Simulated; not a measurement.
# TiS2 (1H sheet): how robust is the cRPA U?

What does U in TiS2 (1H sheet) depend on besides the window?

Method: constrained RPA on PBE, plane waves, PAW.

Most raw output is cut from this account.

### Step 1. The starting structure

The cell holds 3 atoms: 1 Ti and 2 S. Its edges and angles: a = 3.342 Å, b = 3.342 Å, c = 30.002 Å, α = 90.0°, β = 90.0°, γ = 120.0°. Vacuum lies along c.

The structure was relaxed with PBE. The structure was generated from a model, not taken from a measurement. The runs that relaxed it are not among those shown. The program's search for lower electronic states was switched off, so nothing shows that the state found is the lowest. The default PAW set here is soft_2. Its files were made with PBE. The Coulomb interaction is cut off across the vacuum.

### Step 2. Base: Ti d, bands c1 to c5, 6×6×1 mesh, medium accuracy

Constrained RPA screens the interaction with every transition except those inside the target bands, which a later many-body model would treat itself.

input.yaml

```yaml
crystal:
  lattice:
    - [-2.89430591, 1.6710283, 0.0]
    - [0.0, -3.34205659, 0.0]
    - [0.0, 0.0, 30.0017365]
  atoms:
    - { symbol: Ti, position: [0.0, 0.0, 0.3131624804] }
    - { symbol: S, position: [0.3333333333, 0.6666666667, 0.363427911] }
    - { symbol: S, position: [0.3333333333, 0.6666666667, 0.2628970498] }
  periodic: [true, true, false]
kpoints:
  mp_grid: { grid: [12, 12, 1] }
hamiltonian:
  xc: pbe
scf:
  occupations: { method: gaussian, width: 0.08 }
  n_extra_bands: 19
  max_iter: 150
  lower_state_search: "off"
output:
  crpa:
    kmesh: [6, 6, 1]
    target_bands: [c1, c5]
    projections: [{ species: Ti, l: d, shell: 3 }]
  local_orbitals:
    kmesh: [12, 12, 1]
    orbitals: [{ species: Ti, l: d, shell: 3 }]
    window: { bands: [c1, c5] }
    seedname: lo
```

Run with:

```sh
$ dft run input.yaml --threads 4 --pin off --max-ram 14745MiB --backend cpu --events-out ev --progress --plain --runs-dir out
```

Run time: 2.3 min. Hardware: 4 threads of Arm Neoverse V1, shared host; peak memory 1.8 GiB; 9 min of CPU time.

This step gave:

```
U                                                 : 2.454 eV
U prime (inter-orbital)                           : 1.879 eV
J                                                 : 0.2685 eV
bare V                                            : 12.53 eV
bare J                                            : 0.3972 eV
stated bound on U                                 : 0.004225 eV
U over bare V                                     : 0.1958
electrons in the window                           : 0
head of the constrained inverse dielectric matrix : 0.4974
least eigenvalue of the projection's overlap      : 0.4626
target functions                                  : 5
bands in the sums                                 : 34
r.m.s. miss of the model bands                    : 6.23e-4 eV
width of the target bands                         : 3.701 eV
weight of the projected orbitals in the window    : 0.6848
```

On the Ti d shell, screening brings the on-site interaction from 12.5 eV down to U = 2.45 eV.

### Step 3. Changed: 9×9×1 mesh

input.yaml: that of step 2 with these lines changed.

```diff
@@ -21,9 +21,4 @@
   crpa:
-    kmesh: [6, 6, 1]
+    kmesh: [9, 9, 1]
     target_bands: [c1, c5]
     projections: [{ species: Ti, l: d, shell: 3 }]
-  local_orbitals:
-    kmesh: [12, 12, 1]
-    orbitals: [{ species: Ti, l: d, shell: 3 }]
-    window: { bands: [c1, c5] }
-    seedname: lo
```

It took 7.6 min on 4 threads; peak memory 2 GiB; 30 min of CPU time.

Numbers from this step:

| Item | Value |
| --- | --- |
| U | 2.484 eV |
| U prime (inter-orbital) | 1.908 eV |
| J | 0.2684 eV |
| bare V | 12.51 eV |
| bare J | 0.3971 eV |
| stated bound on U | 0.004250 eV |
| U over bare V | 0.1985 |
| electrons in the window | 0 |
| head of the constrained inverse dielectric matrix | 0.5187 |
| least eigenvalue of the projection's overlap | 0.4626 |
| target functions | 5 |
| bands in the sums | 34 |
| width of the target bands | 3.701 eV |
| weight of the projected orbitals in the window | 0.6848 |

On the Ti d shell, screening brings the on-site interaction from 12.5 eV down to U = 2.48 eV.

### Step 4. Changed: 3×3×1 mesh

input.yaml: that of step 3 with these lines changed.

```diff
@@ -21,3 +21,3 @@
   crpa:
-    kmesh: [9, 9, 1]
+    kmesh: [3, 3, 1]
     target_bands: [c1, c5]
```

It took 46 s on 4 threads; peak memory 1.6 GiB.

Numbers from this step:

| Item | Value |
| --- | --- |
| U | 2.350 eV |
| U prime (inter-orbital) | 1.781 eV |
| J | 0.2627 eV |
| bare V | 12.60 eV |
| bare J | 0.3927 eV |
| stated bound on U | 0.004460 eV |
| U over bare V | 0.1865 |
| electrons in the window | 0 |
| head of the constrained inverse dielectric matrix | 0.4634 |
| least eigenvalue of the projection's overlap | 0.4626 |
| target functions | 5 |
| bands in the sums | 34 |
| width of the target bands | 3.701 eV |
| weight of the projected orbitals in the window | 0.6848 |

On the Ti d shell, screening brings the on-site interaction from 12.6 eV down to U = 2.35 eV.

### Step 5. Changed: smooth pair densities

input.yaml: that of step 4 with these lines changed.

```diff
@@ -21,4 +21,5 @@
   crpa:
-    kmesh: [3, 3, 1]
+    kmesh: [6, 6, 1]
     target_bands: [c1, c5]
     projections: [{ species: Ti, l: d, shell: 3 }]
+    pair_densities: pseudo
```

It took 2.2 min on 4 threads; peak memory 1.7 GiB.

Numbers from this step:

* U: 2.463 eV
* U prime (inter-orbital): 1.877 eV
* J: 0.2735 eV
* bare V: 12.53 eV
* bare J: 0.3972 eV
* stated bound on U: 0.004395 eV
* U over bare V: 0.1966
* electrons in the window: 0
* head of the constrained inverse dielectric matrix: 0.4974
* least eigenvalue of the projection's overlap: 0.4626
* target functions: 5
* bands in the sums: 34
* width of the target bands: 3.701 eV
* weight of the projected orbitals in the window: 0.6848

On the Ti d shell, screening brings the on-site interaction from 12.5 eV down to U = 2.46 eV.

### Step 6. Changed: sums over states

input.yaml: that of step 5 with these lines changed.

```diff
@@ -24,2 +24,4 @@
     projections: [{ species: Ti, l: d, shell: 3 }]
-    pair_densities: pseudo
+    accuracy: sum_over_states
+    n_empty_bands: 48
+    ecut_chi: 250
```

It took 53 s on 4 threads; peak memory 1.1 GiB; 3.3 min of CPU time.

This variant gives U = 2.55 eV against 2.45 eV. It is a finite sum over empty states with no bound on its error and stays out of the table below.

### Step 7. Changed: sums without a band count

input.yaml: that of step 6 with these lines changed.

```diff
@@ -25,3 +25 @@
     accuracy: sum_over_states
-    n_empty_bands: 48
-    ecut_chi: 250
```

Run time: 0.06 s. Hardware: 4 threads; peak memory 0.077 GiB.

The program refused the input before any cycle.

The program's message: “Error: 2 input errors — fix all and re-run”

The fault put into this input: sums without a band count.

### Step 8. Changed: potentials

This step: constrained RPA on PBE, plane waves, norm-conserving pseudopotentials.

input.yaml: that of step 7 with these lines changed.

```diff
@@ -14,2 +14,3 @@
   xc: pbe
+  pseudopotentials: { kind: nc }
 scf:
@@ -24,2 +25 @@
     projections: [{ species: Ti, l: d, shell: 3 }]
-    accuracy: sum_over_states
```

The job ended after 10 min (4 threads; peak memory 6.1 GiB; 39 min of CPU time).

This step gave:

```
U                                                 : 2.454 eV
U prime (inter-orbital)                           : 1.880 eV
J                                                 : 0.2680 eV
bare V                                            : 12.53 eV
bare J                                            : 0.3974 eV
stated bound on U                                 : 0.005976 eV
U over bare V                                     : 0.1959
electrons in the window                           : 0
head of the constrained inverse dielectric matrix : 0.4974
least eigenvalue of the projection's overlap      : 0.4641
target functions                                  : 5
bands in the sums                                 : 34
width of the target bands                         : 3.712 eV
weight of the projected orbitals in the window    : 0.6859
```

On the Ti d shell, screening brings the on-site interaction from 12.5 eV down to U = 2.45 eV.

### Step 9. Changed: potentials

This step: constrained RPA on PBE, plane waves, PAW.

input.yaml: that of step 8 with these lines changed.

```diff
@@ -14,3 +14,3 @@
   xc: pbe
-  pseudopotentials: { kind: nc }
+  pseudopotentials: { kind: paw, source: dft }
 scf:
```

It took 7.8 min on 4 threads; peak memory 3.2 GiB; 30 min of CPU time.

Numbers from this step:

| Quantity | Value |
| --- | --- |
| U | 2.453 eV |
| U prime (inter-orbital) | 1.878 eV |
| J | 0.2683 eV |
| bare V | 12.53 eV |
| bare J | 0.3974 eV |
| stated bound on U | 0.004891 eV |
| U over bare V | 0.1957 |
| electrons in the window | 0 |
| head of the constrained inverse dielectric matrix | 0.4972 |
| least eigenvalue of the projection's overlap | 0.4639 |
| target functions | 5 |
| bands in the sums | 34 |
| width of the target bands | 3.700 eV |
| weight of the projected orbitals in the window | 0.6854 |

On the Ti d shell, screening brings the on-site interaction from 12.5 eV down to U = 2.45 eV.

### Step 10. Side by side

Times are wall times on 4 threads of Arm Neoverse V1, shared host, good to a factor of about two.

| run | bare V (eV) | U (eV) | J (eV) | bound on U (eV) | width (eV) | time |
| --- | --- | --- | --- | --- | --- | --- |
| target window | 12.53 | 2.454 | 0.269 | 0.0042 | 3.70 | 2.3 min |
| 9×9×1 mesh | 12.51 | 2.484 | 0.268 | 0.0043 | 3.70 | 7.6 min |
| 3×3×1 mesh | 12.60 | 2.350 | 0.263 | 0.0045 | 3.70 | 46 s |
| smooth pair densities | 12.53 | 2.463 | 0.274 | 0.0044 | 3.70 | 2.2 min |
| potentials | 12.53 | 2.454 | 0.268 | 0.0060 | 3.71 | 10 min |
| potentials | 12.53 | 2.453 | 0.268 | 0.0049 | 3.70 | 7.8 min |

### Step 11. Summary of results

```yaml
target_window: U 2.45 eV, J 0.27 eV
9x9x1_mesh: U 2.48 eV, J 0.27 eV
3x3x1_mesh: U 2.35 eV, J 0.26 eV
smooth_pair_densities: U 2.46 eV, J 0.27 eV
potentials: U 2.45 eV, J 0.27 eV
potentials: U 2.45 eV, J 0.27 eV
```

9×9×1 mesh moves U by +0.03 eV at 3.3 times the time. 3×3×1 mesh moves U by −0.10 eV at 0.33 times the time. Smooth pair densities moves U by +0.01 eV. Potentials moves U by +0.0002 eV (within the solver's bounds, for the mean over orbitals) at 4.3 times the time. Potentials moves U by −0.001 eV (within the solver's bounds, for the mean over orbitals) at 3.3 times the time. The printed bound covers the solver alone, not the mesh. The parent state is non-magnetic and the interaction static (zero frequency); U depends on the window and the orbitals, so it belongs to this model alone.

[Paths, hosts, dates, memory and timing lines, banners, echoed tables and standing remarks are left out of the program output.]

[Logs are printed without paths, hosts, clocks, repeated set-up lines and the standing remarks that a program may print on its own settings, such as how far it seeks lower states.]

[Runs of the session that timed out or met a known fault of the program may be left out.]

[Hosts, paths, dates, database ids (printed as entryN), source tags and the programs' standing remarks are cut or masked in the printed files.]
